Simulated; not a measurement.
# A breaking trace: S, between Cu (111) faces with pyramids, part 4 of 5

Aim: conductance and force as the electrodes are drawn apart.

DFT PBE, plane waves, PAW; relaxation of a junction, electrodes held but for their tips (the session's first sound run).

So far, conductance of the junction (G₀): step 3 (transmission, displacement 0 Å) 0.718; step 5 (displacement 0.4 Å) 0.687; step 7 (displacement 0.8 Å) 0.653.

**8. Relaxation of the scattering region, displacement 1.2 Å**

This step: DFT PBE, plane waves, PAW; relaxation of a junction, electrodes held but for their tips.

The electrodes are moved to a displacement of 1.2 Å, starting from the last relaxed geometry, with the added length put in thirds behind each tip atom and into one gap between the tips; the free atoms then relax.

The cell differs from the one that the last finished run ended in (c 23.919 → 24.319 Å).

The input, input.yaml:

```yaml
crystal:
  lattice:
    - [7.7003928471, 0.0, 0.0]
    - [3.8501964236, 6.6687358247, 0.0]
    - [0.0, 0.0, 24.3190238876]
  atoms:
    - { symbol: Cu, position: [0.722222222, 0.722222222, 0.0] }
    - { symbol: Cu, position: [0.722222222, 0.055555556, 0.0] }
    - { symbol: Cu, position: [0.722222222, 0.388888889, 0.0] }
    - { symbol: Cu, position: [0.055555556, 0.722222222, 0.0] }
    - { symbol: Cu, position: [0.055555556, 0.055555556, 0.0] }
    - { symbol: Cu, position: [0.055555556, 0.388888889, 0.0] }
    - { symbol: Cu, position: [0.388888889, 0.722222222, 0.0] }
    - { symbol: Cu, position: [0.388888889, 0.055555556, 0.0] }
    - { symbol: Cu, position: [0.388888889, 0.388888889, 0.0] }
    - { symbol: Cu, position: [0.833333333, 0.833333333, 0.086178684] }
    - { symbol: Cu, position: [0.833333333, 0.166666667, 0.086178684] }
    - { symbol: Cu, position: [0.833333333, 0.5, 0.086178684] }
    - { symbol: Cu, position: [0.166666667, 0.833333333, 0.086178684] }
    - { symbol: Cu, position: [0.166666667, 0.166666667, 0.086178684] }
    - { symbol: Cu, position: [0.166666667, 0.5, 0.086178684] }
    - { symbol: Cu, position: [0.5, 0.833333333, 0.086178684] }
    - { symbol: Cu, position: [0.5, 0.166666667, 0.086178684] }
    - { symbol: Cu, position: [0.5, 0.5, 0.086178684] }
    - { symbol: Cu, position: [0.944444444, 0.944444444, 0.172357368] }
    - { symbol: Cu, position: [0.944444444, 0.277777778, 0.172357368] }
    - { symbol: Cu, position: [0.944444444, 0.611111111, 0.172357368] }
    - { symbol: Cu, position: [0.277777778, 0.944444444, 0.172357368] }
    - { symbol: Cu, position: [0.277777778, 0.277777778, 0.172357368] }
    - { symbol: Cu, position: [0.277777778, 0.611111111, 0.172357368] }
    - { symbol: Cu, position: [0.611111111, 0.944444444, 0.172357368] }
    - { symbol: Cu, position: [0.611111111, 0.277777778, 0.172357368] }
    - { symbol: Cu, position: [0.611111111, 0.611111111, 0.172357368] }
    - { symbol: Cu, position: [0.394795654, 0.394795654, 0.258094368] }
    - { symbol: Cu, position: [0.710408691, 0.394795654, 0.258094368] }
    - { symbol: Cu, position: [0.394795654, 0.710408691, 0.258094368] }
    - { symbol: Cu, position: [0.5, 0.5, 0.361382874] }
    - { symbol: S, position: [0.5, 0.5, 0.454235738] }
    - { symbol: Cu, position: [0.5, 0.5, 0.552550277] }
    - { symbol: Cu, position: [0.605208884, 0.605208884, 0.655732501] }
    - { symbol: Cu, position: [0.289582231, 0.605208884, 0.655732501] }
    - { symbol: Cu, position: [0.605208884, 0.289582231, 0.655732501] }
    - { symbol: Cu, position: [0.388888889, 0.388888889, 0.741463948] }
    - { symbol: Cu, position: [0.388888889, 0.722222222, 0.741463948] }
    - { symbol: Cu, position: [0.388888889, 0.055555556, 0.741463948] }
    - { symbol: Cu, position: [0.722222222, 0.388888889, 0.741463948] }
    - { symbol: Cu, position: [0.722222222, 0.722222222, 0.741463948] }
    - { symbol: Cu, position: [0.722222222, 0.055555556, 0.741463948] }
    - { symbol: Cu, position: [0.055555556, 0.388888889, 0.741463948] }
    - { symbol: Cu, position: [0.055555556, 0.722222222, 0.741463948] }
    - { symbol: Cu, position: [0.055555556, 0.055555556, 0.741463948] }
    - { symbol: Cu, position: [0.5, 0.5, 0.827642632] }
    - { symbol: Cu, position: [0.5, 0.833333333, 0.827642632] }
    - { symbol: Cu, position: [0.5, 0.166666667, 0.827642632] }
    - { symbol: Cu, position: [0.833333333, 0.5, 0.827642632] }
    - { symbol: Cu, position: [0.833333333, 0.833333333, 0.827642632] }
    - { symbol: Cu, position: [0.833333333, 0.166666667, 0.827642632] }
    - { symbol: Cu, position: [0.166666667, 0.5, 0.827642632] }
    - { symbol: Cu, position: [0.166666667, 0.833333333, 0.827642632] }
    - { symbol: Cu, position: [0.166666667, 0.166666667, 0.827642632] }
    - { symbol: Cu, position: [0.611111111, 0.611111111, 0.913821316] }
    - { symbol: Cu, position: [0.611111111, 0.944444444, 0.913821316] }
    - { symbol: Cu, position: [0.611111111, 0.277777778, 0.913821316] }
    - { symbol: Cu, position: [0.944444444, 0.611111111, 0.913821316] }
    - { symbol: Cu, position: [0.944444444, 0.944444444, 0.913821316] }
    - { symbol: Cu, position: [0.944444444, 0.277777778, 0.913821316] }
    - { symbol: Cu, position: [0.277777778, 0.611111111, 0.913821316] }
    - { symbol: Cu, position: [0.277777778, 0.944444444, 0.913821316] }
    - { symbol: Cu, position: [0.277777778, 0.277777778, 0.913821316] }
kpoints:
  mp_grid: { grid: [2, 2, 1] }
scf:
  occupations: { method: fermi_dirac, width: 0.1 }
hamiltonian:
  xc: pbe
relax:
  constraints:
    - { sites: [0, 1, 2, 3, 4, 5, 6, 7, 8, 9, 10, 11, 12, 13, 14, 15, 16, 17, 18, 19, 20, 21, 22, 23, 24, 25, 26, 36, 37, 38, 39, 40, 41, 42, 43, 44, 45, 46, 47, 48, 49, 50, 51, 52, 53, 54, 55, 56, 57, 58, 59, 60, 61, 62] }
  f_tol: 0.05
  max_steps: 45
```

Run with:

```console
$ dft run input.yaml --threads 16 --pin off --max-ram 61440MiB --backend cuda --events-out ev --progress --plain --runs-dir out --max-vram 78GiB
```

Numbers of over 12 decimals in the logs are rounded to 6 here.

The program printed:

```text
[...]
Crystal: 63 atoms, lattice volume = 1248.828 Å³
Basis set: ecut = 420 eV, 24375 PW (Γ), exchange–correlation on 108×108×360 points (8 copies of the dense FFT grid, shifted against one another)
Bands: 711, of which v1, the nominal top of the filled ones, is band 592 counted from 1 (591 counted from 0)
Symmetry: 6 space group operations
[...]
k-points: 2 of 4
[...]
- { symbol: Cu, position: [0.055556, 0.055556, 0.0] }
    - { symbol: Cu, position: [0.055556, 0.388889, 0.0] }
    - { symbol: Cu, position: [0.388889, 0.722222, 0.0] }
    - { symbol: Cu, position: [0.388889, 0.055556, 0.0] }
[...]
- { symbol: S, position: [0.500000, 0.500000, 0.486299] }
[...]
- { symbol: Cu, position: [0.944444444, 0.277778, 0.913821316] }
    - { symbol: Cu, position: [0.277777778, 0.611111111, 0.913821316] }
    - { symbol: Cu, position: [0.277778, 0.944444444, 0.913821316] }
    - { symbol: Cu, position: [0.277778, 0.277778, 0.913821316] }
[key lines of the parts left out:]
SCF converged after 13 iterations
```

Wall time 12 s (1 × NVIDIA GB200 with 16 threads of Arm Neoverse V2, shared host); peak memory 1.6 GiB.

Step by step:

```csv
step,energy less that of the first step (eV),largest force component (eV/Å)
1,0.0000,0.2303
2,-0.0050,0.2116
3,0.0156,0.6944
4,-0.0179,0.0210
5,-0.0188,0.0452
6,-0.0257,0.1502
7,-0.0505,0.1961
8,-0.0875,0.1539
9,-0.1107,0.1838
10,-0.0978,0.3124
11,-0.1174,0.0105
```

Relaxation steps 3, 10 were tried and not accepted.

The run keeps the 6 symmetry operations that it works with, so distortions that break them were not tested.

The atoms that moved most (Å):

```csv
atom,dx,dy,dz,length
Cu31,0.000,0.000,0.927,0.927
S32,0.000,0.000,0.780,0.780
Cu33,0.000,0.000,0.522,0.522
Cu30,0.000,0.018,-0.081,0.083
Cu29,0.016,-0.009,-0.081,0.083
Cu28,-0.016,-0.009,-0.081,0.083
Cu34,0.020,0.012,0.066,0.070
Cu35,-0.020,0.012,0.066,0.070
```

The largest force component on a free atom ends at 0.011 eV/Å, under the limit of 0.05. The apex atoms end 4.24 Å apart, and their nearest bridge atoms lie at 2.11 Å (Cu–S) and 2.13 Å (Cu–S).

**9. Transmission, displacement 1.2 Å**

This step: DFT PBE, plane waves, PAW; transmission of a junction between electrodes.

The transmission is computed for this geometry in the same way.

The input, input.yaml:

```yaml
crystal:
  lattice:
    - [7.7003928471, 0.0, 0.0]
    - [3.8501964236, 6.6687358247, 0.0]
    - [0.0, 0.0, 24.3190238876]
  atoms:
    - { symbol: Cu, position: [0.722222222, 0.722222222, 0.0] }
    - { symbol: Cu, position: [0.722222222, 0.055555556, 0.0] }
    - { symbol: Cu, position: [0.722222222, 0.388888889, 0.0] }
    - { symbol: Cu, position: [0.055555556, 0.722222222, 0.0] }
    - { symbol: Cu, position: [0.0555555557, 0.0555555557, 0.0] }
    - { symbol: Cu, position: [0.0555555557, 0.3888888887, 0.0] }
    - { symbol: Cu, position: [0.388888889, 0.722222222, 0.0] }
    - { symbol: Cu, position: [0.3888888887, 0.0555555557, 0.0] }
    - { symbol: Cu, position: [0.388888889, 0.388888889, 0.0] }
    - { symbol: Cu, position: [0.8333333333, 0.8333333333, 0.086178684] }
    - { symbol: Cu, position: [0.833333333, 0.166666667, 0.086178684] }
    - { symbol: Cu, position: [0.833333333, 0.5, 0.086178684] }
    - { symbol: Cu, position: [0.166666667, 0.833333333, 0.086178684] }
    - { symbol: Cu, position: [0.1666666667, 0.1666666667, 0.086178684] }
    - { symbol: Cu, position: [0.166666667, 0.5, 0.086178684] }
    - { symbol: Cu, position: [0.5, 0.833333333, 0.086178684] }
    - { symbol: Cu, position: [0.5, 0.166666667, 0.086178684] }
    - { symbol: Cu, position: [0.5, 0.5, 0.086178684] }
    - { symbol: Cu, position: [0.9444444443, 0.9444444443, 0.172357368] }
    - { symbol: Cu, position: [0.944444444, 0.277777778, 0.172357368] }
    - { symbol: Cu, position: [0.9444444443, 0.6111111113, 0.172357368] }
    - { symbol: Cu, position: [0.277777778, 0.944444444, 0.172357368] }
    - { symbol: Cu, position: [0.277777778, 0.277777778, 0.172357368] }
    - { symbol: Cu, position: [0.277777778, 0.611111111, 0.172357368] }
    - { symbol: Cu, position: [0.6111111113, 0.9444444443, 0.172357368] }
    - { symbol: Cu, position: [0.611111111, 0.277777778, 0.172357368] }
    - { symbol: Cu, position: [0.611111111, 0.611111111, 0.172357368] }
    - { symbol: Cu, position: [0.3934157659, 0.3934157659, 0.254758735] }
    - { symbol: Cu, position: [0.7131684681, 0.3934157659, 0.254758735] }
    - { symbol: Cu, position: [0.3934157659, 0.7131684681, 0.254758735] }
    - { symbol: Cu, position: [0.5, 0.5, 0.3994982381] }
    - { symbol: S, position: [0.5, 0.5, 0.4862991641] }
    - { symbol: Cu, position: [0.5, 0.5, 0.5740167842] }
    - { symbol: Cu, position: [0.6069606406, 0.6069606406, 0.6584376226] }
    - { symbol: Cu, position: [0.2860787188, 0.6069606406, 0.6584376226] }
    - { symbol: Cu, position: [0.6069606406, 0.2860787188, 0.6584376226] }
    - { symbol: Cu, position: [0.388888889, 0.388888889, 0.741463948] }
    - { symbol: Cu, position: [0.388888889, 0.722222222, 0.741463948] }
    - { symbol: Cu, position: [0.3888888887, 0.0555555557, 0.741463948] }
    - { symbol: Cu, position: [0.722222222, 0.388888889, 0.741463948] }
    - { symbol: Cu, position: [0.722222222, 0.722222222, 0.741463948] }
    - { symbol: Cu, position: [0.722222222, 0.055555556, 0.741463948] }
    - { symbol: Cu, position: [0.0555555557, 0.3888888887, 0.741463948] }
    - { symbol: Cu, position: [0.055555556, 0.722222222, 0.741463948] }
    - { symbol: Cu, position: [0.0555555557, 0.0555555557, 0.741463948] }
    - { symbol: Cu, position: [0.5, 0.5, 0.827642632] }
    - { symbol: Cu, position: [0.5, 0.833333333, 0.827642632] }
    - { symbol: Cu, position: [0.5, 0.166666667, 0.827642632] }
    - { symbol: Cu, position: [0.833333333, 0.5, 0.827642632] }
    - { symbol: Cu, position: [0.8333333333, 0.8333333333, 0.827642632] }
    - { symbol: Cu, position: [0.833333333, 0.166666667, 0.827642632] }
    - { symbol: Cu, position: [0.166666667, 0.5, 0.827642632] }
    - { symbol: Cu, position: [0.166666667, 0.833333333, 0.827642632] }
    - { symbol: Cu, position: [0.1666666667, 0.1666666667, 0.827642632] }
    - { symbol: Cu, position: [0.611111111, 0.611111111, 0.913821316] }
    - { symbol: Cu, position: [0.6111111113, 0.9444444443, 0.913821316] }
    - { symbol: Cu, position: [0.611111111, 0.277777778, 0.913821316] }
    - { symbol: Cu, position: [0.9444444443, 0.6111111113, 0.913821316] }
    - { symbol: Cu, position: [0.9444444443, 0.9444444443, 0.913821316] }
    - { symbol: Cu, position: [0.944444444, 0.277777778, 0.913821316] }
    - { symbol: Cu, position: [0.277777778, 0.611111111, 0.913821316] }
    - { symbol: Cu, position: [0.277777778, 0.944444444, 0.913821316] }
    - { symbol: Cu, position: [0.277777778, 0.277777778, 0.913821316] }
kpoints:
  mp_grid: { grid: [4, 4, 1] }
scf:
  occupations: { method: fermi_dirac, width: 0.1 }
hamiltonian:
  xc: pbe
output:
  transmission:
    leads: [[54, 0]]
    e_range: [-0.42, 0.42]
    de: 0.035
    kmesh: [4, 4]
  write_potential: true
  write_density: true
  volumetric_format: npy
```

The program printed:

```text
[...]
Crystal: 63 atoms, lattice volume = 1248.828 Å³
Basis set: ecut = 420 eV, 24375 PW (Γ)
Bands: 711, of which v1, the nominal top of the filled ones, is band 592 counted from 1 (591 counted from 0)
Symmetry: 6 space group operations
[...]
k-points: 4 of 16 (time reversal used)
[...]
basis      : 451 plane waves across, 31 finite elements along
  points     : 4, standing for a mesh of 4 x 4
  on the GPU : 3 of these points; the CPU solved the others: they were too small for the GPU, or it had no memory for them, could not solve them or had refused or failed an earlier call
[...]
filled         : 19.1 meV over the level at which it is neutral
    channels       : 7.312500e0 a spin
[...]
junction   : crystal 0 to crystal 0, -0.35 to 21.87 Å
    transmission   : 4.783364e-1 a spin
[...]
resistance     : 1.3965e-2 Ω µm² beyond half of each lead's own
[key lines of the parts left out:]
SCF converged after 14 iterations
```

Wall time 2.3 min (1 × NVIDIA GB200 with 16 threads); peak memory 8.6 GiB; 22 min of CPU time.

The conductance is 0.446 G₀. The conductance is 0.68 times that of the last run that gave one. The lead's Hamiltonian steps by 29.7 meV, which the program calls too much for a lead. The largest term of the program's error estimate is 223 %, from the steps of its leads' Hamiltonians or their offsets.

**10. Relaxation of the scattering region, displacement 1.7 Å**

This step: DFT PBE, plane waves, PAW; relaxation of a junction, electrodes held but for their tips.

The electrodes are moved to a displacement of 1.7 Å, starting from the last relaxed geometry, with the added length put in thirds behind each tip atom and into one gap between the tips; the free atoms then relax.

The cell differs from the one that the last finished run ended in (c 24.319 → 24.819 Å).

The input, input.yaml:

```yaml
crystal:
  lattice:
    - [7.7003928471, 0.0, 0.0]
    - [3.8501964236, 6.6687358247, 0.0]
    - [0.0, 0.0, 24.8190238876]
  atoms:
    - { symbol: Cu, position: [0.722222222, 0.722222222, 0.0] }
    - { symbol: Cu, position: [0.722222222, 0.055555556, 0.0] }
    - { symbol: Cu, position: [0.722222222, 0.388888889, 0.0] }
    - { symbol: Cu, position: [0.055555556, 0.722222222, 0.0] }
    - { symbol: Cu, position: [0.055555556, 0.055555556, 0.0] }
    - { symbol: Cu, position: [0.055555556, 0.388888889, 0.0] }
    - { symbol: Cu, position: [0.388888889, 0.722222222, 0.0] }
    - { symbol: Cu, position: [0.388888889, 0.055555556, 0.0] }
    - { symbol: Cu, position: [0.388888889, 0.388888889, 0.0] }
    - { symbol: Cu, position: [0.833333333, 0.833333333, 0.084442542] }
    - { symbol: Cu, position: [0.833333333, 0.166666667, 0.084442542] }
    - { symbol: Cu, position: [0.833333333, 0.5, 0.084442542] }
    - { symbol: Cu, position: [0.166666667, 0.833333333, 0.084442542] }
    - { symbol: Cu, position: [0.166666667, 0.166666667, 0.084442542] }
    - { symbol: Cu, position: [0.166666667, 0.5, 0.084442542] }
    - { symbol: Cu, position: [0.5, 0.833333333, 0.084442542] }
    - { symbol: Cu, position: [0.5, 0.166666667, 0.084442542] }
    - { symbol: Cu, position: [0.5, 0.5, 0.084442542] }
    - { symbol: Cu, position: [0.944444444, 0.944444444, 0.168885085] }
    - { symbol: Cu, position: [0.944444444, 0.277777778, 0.168885085] }
    - { symbol: Cu, position: [0.944444444, 0.611111111, 0.168885085] }
    - { symbol: Cu, position: [0.277777778, 0.944444444, 0.168885085] }
    - { symbol: Cu, position: [0.277777778, 0.277777778, 0.168885085] }
    - { symbol: Cu, position: [0.277777778, 0.611111111, 0.168885085] }
    - { symbol: Cu, position: [0.611111111, 0.944444444, 0.168885085] }
    - { symbol: Cu, position: [0.611111111, 0.277777778, 0.168885085] }
    - { symbol: Cu, position: [0.611111111, 0.611111111, 0.168885085] }
    - { symbol: Cu, position: [0.393415766, 0.393415766, 0.249626407] }
    - { symbol: Cu, position: [0.713168468, 0.393415766, 0.249626407] }
    - { symbol: Cu, position: [0.393415766, 0.713168468, 0.249626407] }
    - { symbol: Cu, position: [0.5, 0.5, 0.398165291] }
    - { symbol: S, position: [0.5, 0.5, 0.483217539] }
    - { symbol: Cu, position: [0.5, 0.5, 0.575883294] }
    - { symbol: Cu, position: [0.606960641, 0.606960641, 0.665318682] }
    - { symbol: Cu, position: [0.286078719, 0.606960641, 0.665318682] }
    - { symbol: Cu, position: [0.606960641, 0.286078719, 0.665318682] }
    - { symbol: Cu, position: [0.388888889, 0.388888889, 0.746672373] }
    - { symbol: Cu, position: [0.388888889, 0.722222222, 0.746672373] }
    - { symbol: Cu, position: [0.388888889, 0.055555556, 0.746672373] }
    - { symbol: Cu, position: [0.722222222, 0.388888889, 0.746672373] }
    - { symbol: Cu, position: [0.722222222, 0.722222222, 0.746672373] }
    - { symbol: Cu, position: [0.722222222, 0.055555556, 0.746672373] }
    - { symbol: Cu, position: [0.055555556, 0.388888889, 0.746672373] }
    - { symbol: Cu, position: [0.055555556, 0.722222222, 0.746672373] }
    - { symbol: Cu, position: [0.055555556, 0.055555556, 0.746672373] }
    - { symbol: Cu, position: [0.5, 0.5, 0.831114915] }
    - { symbol: Cu, position: [0.5, 0.833333333, 0.831114915] }
    - { symbol: Cu, position: [0.5, 0.166666667, 0.831114915] }
    - { symbol: Cu, position: [0.833333333, 0.5, 0.831114915] }
    - { symbol: Cu, position: [0.833333333, 0.833333333, 0.831114915] }
    - { symbol: Cu, position: [0.833333333, 0.166666667, 0.831114915] }
    - { symbol: Cu, position: [0.166666667, 0.5, 0.831114915] }
    - { symbol: Cu, position: [0.166666667, 0.833333333, 0.831114915] }
    - { symbol: Cu, position: [0.166666667, 0.166666667, 0.831114915] }
    - { symbol: Cu, position: [0.611111111, 0.611111111, 0.915557458] }
    - { symbol: Cu, position: [0.611111111, 0.944444444, 0.915557458] }
    - { symbol: Cu, position: [0.611111111, 0.277777778, 0.915557458] }
    - { symbol: Cu, position: [0.944444444, 0.611111111, 0.915557458] }
    - { symbol: Cu, position: [0.944444444, 0.944444444, 0.915557458] }
    - { symbol: Cu, position: [0.944444444, 0.277777778, 0.915557458] }
    - { symbol: Cu, position: [0.277777778, 0.611111111, 0.915557458] }
    - { symbol: Cu, position: [0.277777778, 0.944444444, 0.915557458] }
    - { symbol: Cu, position: [0.277777778, 0.277777778, 0.915557458] }
kpoints:
  mp_grid: { grid: [2, 2, 1] }
scf:
  occupations: { method: fermi_dirac, width: 0.1 }
hamiltonian:
  xc: pbe
relax:
  constraints:
    - { sites: [0, 1, 2, 3, 4, 5, 6, 7, 8, 9, 10, 11, 12, 13, 14, 15, 16, 17, 18, 19, 20, 21, 22, 23, 24, 25, 26, 36, 37, 38, 39, 40, 41, 42, 43, 44, 45, 46, 47, 48, 49, 50, 51, 52, 53, 54, 55, 56, 57, 58, 59, 60, 61, 62] }
  f_tol: 0.05
  max_steps: 45
```

The program printed:

```text
[...]
Crystal: 63 atoms, lattice volume = 1274.504 Å³
Basis set: ecut = 420 eV, 24845 PW (Γ), exchange–correlation on 108×108×360 points (8 copies of the dense FFT grid, shifted against one another)
Bands: 711, of which v1, the nominal top of the filled ones, is band 592 counted from 1 (591 counted from 0)
Symmetry: 6 space group operations
[...]
k-points: 2 of 4
[...]
- { symbol: Cu, position: [0.055556, 0.055556, 0.0] }
    - { symbol: Cu, position: [0.055556, 0.388889, 0.0] }
    - { symbol: Cu, position: [0.388889, 0.722222, 0.0] }
    - { symbol: Cu, position: [0.388889, 0.055556, 0.0] }
[...]
- { symbol: S, position: [0.5, 0.5, 0.503924] }
[...]
- { symbol: Cu, position: [0.944444444, 0.277778, 0.915557458] }
    - { symbol: Cu, position: [0.277777778, 0.611111111, 0.915557458] }
    - { symbol: Cu, position: [0.277778, 0.944444444, 0.915557458] }
    - { symbol: Cu, position: [0.277778, 0.277778, 0.915557458] }
[key lines of the parts left out:]
SCF converged after 6 iterations
```

It took 6.3 s on 1 × NVIDIA GB200 with 16 threads; peak memory 1.6 GiB; 15 s of CPU time.

The largest force component on a free atom ends at 0.018 eV/Å, under the limit of 0.05. The apex atoms end 4.15 Å apart, and their nearest bridge atoms lie at 2.06 Å (Cu–S) and 2.09 Å (Cu–S).

**11. Comparing the runs**

Times are for 1 × NVIDIA GB200 with 16 threads of Arm Neoverse V2, shared host. Results by setting:

```csv
no.,displacement (Å),energy at zero smearing less the lowest (eV),time,memory (GiB)
1,0,0,4 s,1.5
2,0.4,0.4906,3.8 s,1.6
3,0.8,1.097,4.3 s,1.6
4,1.2,1.647,12 s,1.6
5,1.7,1.855,6.3 s,1.6
```

(Part 4 of 5 ends here.)

[Logs are printed without paths, hosts, clocks, repeated set-up lines and the standing remarks that a program may print on its own settings, such as how far it seeks lower states.]

[Hosts, paths, dates, database ids (printed as entryN), source tags and the programs' standing remarks are cut or masked in the printed files.]
